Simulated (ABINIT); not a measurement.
# Ba2C (Fm-3m): from the cell to the phonon bands

How does Ba2C (Fm-3m) vibrate, and is this structure a minimum?

Calculated with ABINIT 10.8.3; DFT PBE, scalar-relativistic, plane waves, PseudoDojo stringent norm-conserving pseudopotentials.

The structure was built from a prototype and need not be the compound's stable phase.

In doubt: a PseudoDojo file used here is known to give poor structures and forces, so the values of those runs are not to be relied on.

## Step 1: Starting point

The structure is cubic, space group Fm-3m (No. 225). Conventional cell: a = 7.825 Å, b = 7.825 Å, c = 7.825 Å, α = 90.00°, β = 90.00°, γ = 90.00°. Nearest to Ba lie 4 C at 3.39 Å. C has 8 Ba at 3.39 Å nearest. Farther neighbours are not listed.

## Step 2: A probe with smearing

A first run with smearing and empty bands tells whether the crystal has a gap, which decides between fixed occupations and smearing later on.

The input, probe.abi:

```
# ground state
tolvrs 1.0d-08
prtden 1
prtwf 1
prtpot 1

# basis, mesh and filling
ecut 37.0
ngkpt 4 4 4
nshiftk 1
shiftk 0.0 0.0 0.0
istwfk *1
occopt 7
tsmear 0.005
nband 19
nstep 100
diemac 9.0
prtebands 0
prtgsr 0
useylm 1

# cell and atoms
acell 10.45611703 10.45611703 10.45611703
rprim 
    0.0 0.7071067812 0.7071067812
    0.7071067812 0.0 0.7071067812
    0.7071067812 0.7071067812 0.0
ntypat 2
znucl 56 6
natom 3
typat 1 1 2
xred 
    0.25 0.25 0.25
    0.75 0.75 0.75
    0.0 0.0 0.0
pp_dirpath "./pseudo"
pseudos "Ba.upf, C.upf"
```

Launch:

```bash
> OMP_NUM_THREADS=1 mpirun -n 4 abinit probe.abi > probe.log
```

Numbers of over 12 decimals in the logs are rounded to 6 here.

probe.abo, the main output file:

```text
[banners, grids, parts of the stress and lines that vanish by symmetry left out]
- input  file    -> probe.abi
- output file    -> probe.abo
- root for input  files -> probei
[...]
Symmetries : space group Fm -3 m (#225); Bravais cF (face-center cubic)
[...]
mpw =        8728          nfft =      216000          nkpt =           8
[...]
== DATASET  1 ==================================================================
[...]
cutoff_energies: {ecut:  37.0, pawecutdg:  -1.0, }
[...]
ETOT  1  -61.406928898145    -6.141E+01 3.490E-02 4.839E+03
 ETOT  2  -60.531647781239     8.753E-01 1.573E-02 1.418E+04
 ETOT  3  -61.912425627453    -1.381E+00 3.507E-02 4.190E+01
 ETOT  4  -61.913377566791    -9.519E-04 4.357E-03 4.795E+01
 ETOT  5  -61.866057179159     4.732E-02 1.543E-03 5.155E+02
[...]
ETOT 17  -61.920060104226    -1.435E-11 1.847E-06 2.470E-08
 ETOT 18  -61.920060104228    -2.402E-12 2.457E-06 4.835E-09
 At SCF step   18       vres2   =  4.83E-09 < tolvrs=  1.00E-08 =>converged.
[...]
sigma(1 1)=  1.82152984E-04  sigma(3 2)=  0.00000000E+00
  sigma(2 2)=  1.82152984E-04  sigma(3 1)=  0.00000000E+00
  sigma(3 3)=  1.82152984E-04  sigma(2 1)=  0.00000000E+00
[...]
convergence: {deltae: -2.402E-12, res2:  4.835E-09, residm:  2.457E-06, diffor: null, }
etotal    :  -6.19200601E+01
[...]
sigma(1 1)=  1.82152984E-04  sigma(3 2)=  0.00000000E+00
  sigma(2 2)=  1.82152984E-04  sigma(3 1)=  0.00000000E+00
  sigma(3 3)=  1.82152984E-04  sigma(2 1)=  0.00000000E+00
[...]
- sigma(1 1)=  5.35912580E+00  sigma(3 2)=  0.00000000E+00
- sigma(2 2)=  5.35912580E+00  sigma(3 1)=  0.00000000E+00
- sigma(3 3)=  5.35912580E+00  sigma(2 1)=  0.00000000E+00
[...]
fcart     -6.6388141894E-31 -4.7420101353E-31 -9.4840202706E-32
           strten      1.8215298358E-04  1.8215298358E-04  1.8215298358E-04
================================================================================

[key lines of the parts left out:]
pressure_GPa:  -5.3591E+00
```

It took 22 s on 4 MPI ranks of Arm Neoverse V2, shared host; 89 s of CPU time.

This step gave:

```
volume per atom   : 39.93 Å³
pressure          : -5.359 GPa
gap on the k-mesh : 0 eV
```

No gap opens on this mesh, so smearing is kept; the printed pressure holds the stress of the finite basis too.

## Step 3: Rough relaxation

The typed start is rough, so a first relaxation with smearing and loose thresholds takes it towards rest cheaply.

The input, prerelax.abi:

```
# relaxation
ionmov 2
optcell 2
dilatmx 1.15
chkdilatmx 0
ntime 40
tolmxf 3.0d-04
tolvrs 1.0d-10
prtwf 0
prtden 0
chksymtnons 0

# basis, mesh and filling
ecut 37.0
ecutsm 3.0
ngkpt 4 4 4
nshiftk 1
shiftk 0.0 0.0 0.0
istwfk *1
occopt 7
tsmear 0.005
nband 19
nstep 100
diemac 1000000.0
prtebands 0
prtgsr 0
useylm 1

# cell and atoms
acell 10.45611703 10.45611703 10.45611703
rprim 
    0.0 0.7071067812 0.7071067812
    0.7071067812 0.0 0.7071067812
    0.7071067812 0.7071067812 0.0
ntypat 2
znucl 56 6
natom 3
typat 1 1 2
xred 
    0.25 0.25 0.25
    0.75 0.75 0.75
    0.0 0.0 0.0
pp_dirpath "./pseudo"
pseudos "Ba.upf, C.upf"
```

Launch:

```bash
> OMP_NUM_THREADS=1 mpirun -n 4 abinit prerelax.abi > prerelax.log
```

prerelax.abo, the main output file:

```text
[banners, grids, parts of the stress and lines that vanish by symmetry left out]
- input  file    -> prerelax.abi
- output file    -> prerelax.abo
- root for input  files -> prerelaxi
[...]
Symmetries : space group Fm -3 m (#225); Bravais cF (face-center cubic)
[...]
mpw =       13323          nfft =      373248          nkpt =           8
[...]
== DATASET  1 ==================================================================
[...]
cutoff_energies: {ecut:  37.0, pawecutdg:  -1.0, }
[...]
ETOT  1  -61.412570340607    -6.141E+01 2.643E-02 8.369E+03
 ETOT  2  -60.775433733544     6.371E-01 1.296E-02 1.939E+04
 ETOT  3  -61.911739923139    -1.136E+00 5.435E-03 1.248E+02
 ETOT  4  -61.916607792798    -4.868E-03 2.753E-03 4.951E+01
 ETOT  5  -61.867558560822     4.905E-02 1.547E-03 8.648E+02
[...]
At SCF step   19       vres2   =  5.36E-11 < tolvrs=  1.00E-10 =>converged.
[...]
ETOT 14  -61.945559071602    -4.547E-13 1.814E-06 2.839E-11
 At SCF step   14       vres2   =  2.84E-11 < tolvrs=  1.00E-10 =>converged.
[...]
sigma(1 1)= -1.88410160E-06  sigma(3 2)=  0.00000000E+00
  sigma(2 2)= -1.88410160E-06  sigma(3 1)=  0.00000000E+00
  sigma(3 3)= -1.88410160E-06  sigma(2 1)=  0.00000000E+00
[...]
convergence: {deltae: -4.547E-13, res2:  2.839E-11, residm:  1.814E-06, diffor: null, }
etotal    :  -6.19455591E+01
[...]
At Broyd/MD step   6, gradients are converged :
[...]
sigma(1 1)= -1.88410160E-06  sigma(3 2)=  0.00000000E+00
  sigma(2 2)= -1.88410160E-06  sigma(3 1)=  0.00000000E+00
  sigma(3 3)= -1.88410160E-06  sigma(2 1)=  0.00000000E+00
[...]
- sigma(1 1)= -5.54321829E-02  sigma(3 2)=  0.00000000E+00
- sigma(2 2)= -5.54321829E-02  sigma(3 1)=  0.00000000E+00
- sigma(3 3)= -5.54321829E-02  sigma(2 1)=  0.00000000E+00
[...]
fcart     -6.5826589457E-32  6.5826589457E-32 -6.5826589457E-32
           strten     -1.8841016026E-06 -1.8841016026E-06 -1.8841016026E-06
================================================================================

[key lines of the parts left out:]
pressure_GPa:   5.5432E-02
Total energy (etotal) [Ha]= -6.19455590716023E+01
```

Wall time 3.6 min (4 MPI ranks); 14 min of CPU time.

Step by step:

```
step  energy less that of the first step (eV)  largest force (eV/Å)  volume (Å³)
   1                                   0.0000                0.0000       119.78
   2                                  -0.0635                0.0000       117.85
   3                                  -0.3111                0.0000        72.20
   4                                  -0.6488                0.0000        94.49
   5                                  -0.6939                0.0000        89.18
   6                                  -0.6966                0.0000        87.46
```

```
conventional cell, symmetrised  before  after   change
                         a (Å)   7.825  7.046  -10.0 %
                         b (Å)   7.825  7.046  -10.0 %
                         c (Å)   7.825  7.046  -10.0 %
              volume (Å³/atom)   39.93  29.15  -27.0 %
```

Final coordinates:

```
Ba C
1.0
     0.00000    3.52312    3.52312
     3.52312    0.00000    3.52312
     3.52312    3.52312    0.00000
Ba C
2 1
Direct
  0.25000 0.25000 0.25000
  0.75000 0.75000 0.75000
  0.00000 0.00000 0.00000
```

Read from the output:

```yaml
volume_per_atom: 29.15 Å³
pressure: 0.05543 GPa
```

The volume changes by -27.0 % in this run and stands -27.0 % from the first cell.

## Step 4: Rough relaxation

The cell changed much, so the rough relaxation is repeated on a basis made for the new cell.

Changes to prerelax.abi since step 3:

```diff
@@ -29,3 +29,3 @@
 # cell and atoms
-acell 10.45611703 10.45611703 10.45611703
+acell 9.415460633 9.415460633 9.415460633
 rprim
```

prerelax.abo, the main output file:

```text
[banners, grids, parts of the stress and lines that vanish by symmetry left out]
- input  file    -> prerelax.abi
- output file    -> prerelax.abo
- root for input  files -> prerelaxi
[...]
Symmetries : space group Fm -3 m (#225); Bravais cF (face-center cubic)
[...]
mpw =        9684          nfft =      216000          nkpt =           8
[...]
== DATASET  1 ==================================================================
[...]
cutoff_energies: {ecut:  37.0, pawecutdg:  -1.0, }
[...]
ETOT  1  -61.477649061379    -6.148E+01 2.451E-02 5.326E+03
 ETOT  2  -60.944712312837     5.329E-01 2.674E-02 1.141E+04
 ETOT  3  -61.934973156947    -9.903E-01 7.712E-03 1.077E+02
 ETOT  4  -61.943736224078    -8.763E-03 2.151E-03 2.719E+01
 ETOT  5  -61.892939308333     5.080E-02 1.768E-02 5.686E+02
[...]
ETOT 18  -61.945559073954    -2.359E-12 4.669E-05 5.715E-10
 ETOT 19  -61.945559073951     3.190E-12 9.742E-05 5.977E-11
 At SCF step   19       vres2   =  5.98E-11 < tolvrs=  1.00E-10 =>converged.
[...]
sigma(1 1)= -1.88421589E-06  sigma(3 2)=  0.00000000E+00
  sigma(2 2)= -1.88421589E-06  sigma(3 1)=  0.00000000E+00
  sigma(3 3)= -1.88421589E-06  sigma(2 1)=  0.00000000E+00
[...]
convergence: {deltae:  3.190E-12, res2:  5.977E-11, residm:  9.742E-05, diffor: null, }
etotal    :  -6.19455591E+01
[...]
At Broyd/MD step   1, gradients are converged :
[...]
sigma(1 1)= -1.88421589E-06  sigma(3 2)=  0.00000000E+00
  sigma(2 2)= -1.88421589E-06  sigma(3 1)=  0.00000000E+00
  sigma(3 3)= -1.88421589E-06  sigma(2 1)=  0.00000000E+00
[...]
- sigma(1 1)= -5.54355453E-02  sigma(3 2)=  0.00000000E+00
- sigma(2 2)= -5.54355453E-02  sigma(3 1)=  0.00000000E+00
- sigma(3 3)= -5.54355453E-02  sigma(2 1)=  0.00000000E+00
[...]
fcart      1.4481849681E-31 -6.5826589458E-32  1.3165317892E-32
           strten     -1.8842158861E-06 -1.8842158861E-06 -1.8842158861E-06
================================================================================

[key lines of the parts left out:]
pressure_GPa:   5.5436E-02
Total energy (etotal) [Ha]= -6.19455590739509E+01
```

Wall time 24 s (4 MPI ranks).

Little changed from the start: no atom moved by 0.005 Å and no cell edge by 0.1 %.

Read from the output:

```yaml
pressure: 0.05544 GPa
```

The volume changes by +0.0 % in this run and stands -27.0 % from the first cell.

## Step 5: Relaxation

The harmonic expansion needs vanishing forces, and a free crystal bears no stress, so cell and atoms are brought to rest. Stress is more sensitive to the basis than forces are: the last 3 Ha under the cutoff are smoothed with ecutsm, and the cutoff is raised above that of the later runs.

relax.abi, as its differences from prerelax.abi of step 4:

```diff
@@ -3,7 +3,6 @@
 optcell 2
-dilatmx 1.15
-chkdilatmx 0
+dilatmx 1.08
 ntime 40
-tolmxf 3.0d-04
-tolvrs 1.0d-10
+tolmxf 1.0d-05
+tolvrs 1.0d-14
 prtwf 0
@@ -13,5 +12,5 @@
 # basis, mesh and filling
-ecut 37.0
+ecut 46.0
 ecutsm 3.0
-ngkpt 4 4 4
+ngkpt 6 6 6
 nshiftk 1
@@ -20,3 +19,3 @@
 occopt 7
-tsmear 0.005
+tsmear 0.01
 nband 19
```

Launch:

```bash
> OMP_NUM_THREADS=1 mpirun -n 4 abinit relax.abi > relax.log
```

relax.abo, the main output file:

```text
[banners, grids, parts of the stress and lines that vanish by symmetry left out]
- input  file    -> relax.abi
- output file    -> relax.abo
- root for input  files -> relaxi
[...]
Symmetries : space group Fm -3 m (#225); Bravais cF (face-center cubic)
[...]
mpw =       11117          nfft =      262144          nkpt =          16
[...]
== DATASET  1 ==================================================================
[...]
cutoff_energies: {ecut:  46.0, pawecutdg:  -1.0, }
[...]
ETOT  1  -61.471291997450    -6.147E+01 4.897E-02 6.445E+03
 ETOT  2  -60.977528242394     4.938E-01 2.974E-02 1.350E+04
 ETOT  3  -61.937606600694    -9.601E-01 7.408E-03 1.107E+02
 ETOT  4  -61.944743496623    -7.137E-03 5.459E-03 3.119E+01
 ETOT  5  -61.895498372144     4.925E-02 1.688E-02 6.663E+02
[...]
At SCF step   23       vres2   =  5.62E-15 < tolvrs=  1.00E-14 =>converged.
[...]
sigma(1 1)=  4.33745521E-06  sigma(3 2)=  0.00000000E+00
  sigma(2 2)=  4.33745521E-06  sigma(3 1)=  0.00000000E+00
  sigma(3 3)=  4.33745521E-06  sigma(2 1)=  0.00000000E+00
[...]
convergence: {deltae:  2.451E-12, res2:  5.624E-15, residm:  4.363E-05, diffor: null, }
etotal    :  -6.19466323E+01
[...]
ETOT  1  -61.946630609607    -6.195E+01 3.970E-05 3.613E-02
[...]
At SCF step   15       vres2   =  4.04E-16 < tolvrs=  1.00E-14 =>converged.
[...]
sigma(1 1)=  3.90592226E-06  sigma(3 2)=  0.00000000E+00
  sigma(2 2)=  3.90592226E-06  sigma(3 1)=  0.00000000E+00
  sigma(3 3)=  3.90592226E-06  sigma(2 1)=  0.00000000E+00
[...]
convergence: {deltae: -1.798E-12, res2:  4.038E-16, residm:  6.886E-06, diffor: null, }
etotal    :  -6.19466332E+01
[...]
ETOT  1  -61.946427112295    -6.195E+01 5.435E-03 2.888E+00
[...]
ETOT 14  -61.946637283710     2.998E-12 2.571E-06 4.416E-13
 ETOT 15  -61.946637283714    -3.951E-12 6.953E-06 7.444E-15
 At SCF step   15       vres2   =  7.44E-15 < tolvrs=  1.00E-14 =>converged.
[...]
sigma(1 1)= -2.12842878E-08  sigma(3 2)=  0.00000000E+00
  sigma(2 2)= -2.12842878E-08  sigma(3 1)=  0.00000000E+00
  sigma(3 3)= -2.12842878E-08  sigma(2 1)=  0.00000000E+00
[...]
convergence: {deltae: -3.951E-12, res2:  7.444E-15, residm:  6.953E-06, diffor: null, }
etotal    :  -6.19466373E+01
[...]
At Broyd/MD step   3, gradients are converged :
[...]
sigma(1 1)= -2.12842878E-08  sigma(3 2)=  0.00000000E+00
  sigma(2 2)= -2.12842878E-08  sigma(3 1)=  0.00000000E+00
  sigma(3 3)= -2.12842878E-08  sigma(2 1)=  0.00000000E+00
[...]
- sigma(1 1)= -6.26205367E-04  sigma(3 2)=  0.00000000E+00
- sigma(2 2)= -6.26205367E-04  sigma(3 1)=  0.00000000E+00
- sigma(3 3)= -6.26205367E-04  sigma(2 1)=  0.00000000E+00
[...]
fcart      3.9547496079E-32 -3.9547496079E-32  3.9547496079E-32
           strten     -2.1284287806E-08 -2.1284287804E-08 -2.1284287804E-08
================================================================================

[key lines of the parts left out:]
pressure_GPa:   6.2621E-04
Total energy (etotal) [Ha]= -6.19466372837144E+01
```

The job ended after 2 min (4 MPI ranks).

The steps of the relaxation:

```
step  energy less that of the first step (eV)  largest force (eV/Å)  volume (Å³)
   1                                   0.0000                0.0000        87.46
   2                                   0.0000                0.0000        87.43
   3                                  -0.0001                0.0000        87.12
```

| conventional cell, symmetrised | before | after | change |
| --- | --- | --- | --- |
| a (Å) | 7.046 | 7.037 | -0.1 % |
| b (Å) | 7.046 | 7.037 | -0.1 % |
| c (Å) | 7.046 | 7.037 | -0.1 % |
| volume (Å³/atom) | 29.15 | 29.04 | -0.4 % |

Final coordinates:

```cif
data_structure
_symmetry_space_group_name_H-M 'P 1'
_symmetry_Int_Tables_number 1
_cell_length_a 4.9760
_cell_length_b 4.9760
_cell_length_c 4.9760
_cell_angle_alpha 60.000
_cell_angle_beta 60.000
_cell_angle_gamma 60.000
_cell_volume 87.12
loop_
_atom_site_label
_atom_site_type_symbol
_atom_site_fract_x
_atom_site_fract_y
_atom_site_fract_z
_atom_site_occupancy
Ba1 Ba 0.25000 0.25000 0.25000 1
Ba2 Ba 0.75000 0.75000 0.75000 1
C3 C 0.00000 0.00000 0.00000 1
```

Numbers from this step:

| Property | Result |
| --- | --- |
| volume per atom | 29.04 Å³ |
| pressure | 6.26e-4 GPa |

The volume changes by -0.4 % in this run and stands -27.3 % from the first cell.

## Step 6: Ground state

First-order wavefunctions inherit every error of the ground state, hence the very tight tolvrs. Smearing stays on, as the first look found no gap above 0.3 eV.

The input, gs.abi:

```
# ground state
tolvrs 1.0d-16
prtden 1
prtwf 1
prtpot 1

# basis, mesh and filling
ecut 37.0
ngkpt 6 6 6
nshiftk 1
shiftk 0.0 0.0 0.0
istwfk *1
occopt 7
tsmear 0.01
nband 19
nstep 100
diemac 1000000.0
prtebands 0
prtgsr 0
useylm 1

# cell and atoms
acell 9.403189427 9.403189427 9.403189427
rprim 
    0.0 0.7071067812 0.7071067812
    0.7071067812 0.0 0.7071067812
    0.7071067812 0.7071067812 0.0
ntypat 2
znucl 56 6
natom 3
typat 1 1 2
xred 
    0.25 0.25 0.25
    0.75 0.75 0.75
    0.0 0.0 0.0
pp_dirpath "./pseudo"
pseudos "Ba.upf, C.upf"
```

Launch:

```bash
> OMP_NUM_THREADS=1 mpirun -n 4 abinit gs.abi > gs.log
```

gs.abo, the main output file:

```text
[banners, grids, parts of the stress and lines that vanish by symmetry left out]
- input  file    -> gs.abi
- output file    -> gs.abo
- root for input  files -> gsi
[...]
Symmetries : space group Fm -3 m (#225); Bravais cF (face-center cubic)
[...]
mpw =        6346          nfft =      157464          nkpt =          16
[...]
== DATASET  1 ==================================================================
[...]
cutoff_energies: {ecut:  37.0, pawecutdg:  -1.0, }
[...]
ETOT  1  -61.481677955777    -6.148E+01 3.341E-02 3.862E+03
 ETOT  2  -60.984490255025     4.972E-01 3.439E-02 8.068E+03
 ETOT  3  -61.937238107857    -9.527E-01 9.154E-03 6.761E+01
 ETOT  4  -61.944662845723    -7.425E-03 2.680E-03 1.855E+01
 ETOT  5  -61.896683494968     4.798E-02 1.124E-02 3.891E+02
[...]
ETOT 25  -61.946498735870     6.892E-13 3.252E-05 3.965E-16
 ETOT 26  -61.946498735871    -3.766E-13 1.984E-05 1.945E-18
 At SCF step   26       vres2   =  1.95E-18 < tolvrs=  1.00E-16 =>converged.
[...]
sigma(1 1)=  2.30987247E-06  sigma(3 2)=  0.00000000E+00
  sigma(2 2)=  2.30987247E-06  sigma(3 1)=  0.00000000E+00
  sigma(3 3)=  2.30987247E-06  sigma(2 1)=  0.00000000E+00
[...]
convergence: {deltae: -3.766E-13, res2:  1.945E-18, residm:  1.984E-05, diffor: null, }
etotal    :  -6.19464987E+01
[...]
sigma(1 1)=  2.30987247E-06  sigma(3 2)=  0.00000000E+00
  sigma(2 2)=  2.30987247E-06  sigma(3 1)=  0.00000000E+00
  sigma(3 3)=  2.30987247E-06  sigma(2 1)=  0.00000000E+00
[...]
- sigma(1 1)=  6.79587945E-02  sigma(3 2)=  0.00000000E+00
- sigma(2 2)=  6.79587945E-02  sigma(3 1)=  0.00000000E+00
- sigma(3 3)=  6.79587945E-02  sigma(2 1)=  0.00000000E+00
[...]
fcart     -0.0000000000E+00 -0.0000000000E+00 -0.0000000000E+00
           strten      2.3098724747E-06  2.3098724747E-06  2.3098724747E-06
================================================================================

[key lines of the parts left out:]
pressure_GPa:  -6.7959E-02
```

Run time: 43 s. Hardware: 4 MPI ranks.

Read from the output:

| Property | Result |
| --- | --- |
| pressure | -0.06796 GPa |

The cell stands at -0.068 GPa, close enough for phonons.

(Continued in part 2 of 3.)

[Host names and launcher messages were left out of these logs when they were recorded.]

[Logs are printed without paths, hosts, clocks, repeated set-up lines and the standing remarks that a program may print on its own settings, such as how far it seeks lower states.]

[Hosts, paths, dates, database ids (printed as entryN), source tags and the programs' standing remarks are cut or masked in the printed files.]
